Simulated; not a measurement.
# Zr/AlN/TaC: predicting the current at a higher bias

**Method.** Plane waves with PAW datasets, PBE. The lower electrode is Zr (hcp 0001), the upper TaC (rock salt 111) and the barrier 4 atomic planes of AlN (zinc blende 111), 8.0 Å between the electrodes' last planes; the interfaces come from a short slab relaxed first (with D3(BJ) where the barrier is layered). Density and potential are solved under bias with the ions held; a positive bias raises the lower lead's Fermi level. The zero-bias conductance is G₀ = 1.65e13 S/m². The mesh check is the change of the current on every other mesh point.

Runs in hand:

```tsv
V (V)	J (ampere/m²)	J / G₀V	mesh check (%)	lead misfit (meV)
−0.30	−1.07e13	2.1595	34	63
+0.30	1.09e13	2.2053	3	71
```

**Question.** Write J = G₀V (1 + aV + bV²), the first terms of a series in the bias, fix a and b from the two rows, and predict J at +0.5 V.

Working: The odd part gives a = (2.2053 − 2.1595) / (2 × 0.3) = 0.076 V⁻¹, and the even part b = ((2.2053 + 2.1595) / 2 − 1) / 0.3² = 13.138 V⁻². At 0.5 V the bracket is 1 + (0.038) + (3.284) = 4.323, so J = 3.56e13 ampere/m².

**The withheld run.** The run gave 3.45e13 ampere/m² (J / G₀V = 4.195), with a mesh check of 16 %. The prediction is 1.03 times that, a miss under 10 %. The square term already exceeds 1 at 0.3 V, so the series is no small correction. The agreement is closer than the mesh checks warrant.

**Limits.** The interfaces are ideal, one cell wide, strained to a common net and relaxed from one registry with their symmetry kept. No spin-orbit coupling, phonons, disorder or image charges enter. The rows shown are chosen by tests on error estimates (under 100 to 120 %), lead steps (under 150 meV, though the program warns over 25), intact interfaces and, for fits, a steady trend in the rows shown; the data set holds 87 series of this kind, and not all pass.

Measured cost of this study's runs, whether or not they are used above (PBE, cutoff 420 eV), all on 4 threads of Arm Neoverse V1, shared host:

| run | formula | atoms | k-mesh | wall time |
| --- | --- | --- | --- | --- |
| cell relaxation | Zr | 2 | 12×12×6 | 2.7 s |
| cell relaxation | TaC | 6 | 12×12×4 | 5.7 s |
| relaxation of atoms | Zr4Ta2Al3C2N3 | 14 | 8×8×1 | 33 s |
| SCF and current under bias | Zr11Ta8Al2C8N2 | 31 | 12×12×1 | 26 min |

[Logs are printed without paths, hosts, clocks, repeated set-up lines and the standing remarks that a program may print on its own settings, such as how far it seeks lower states.]
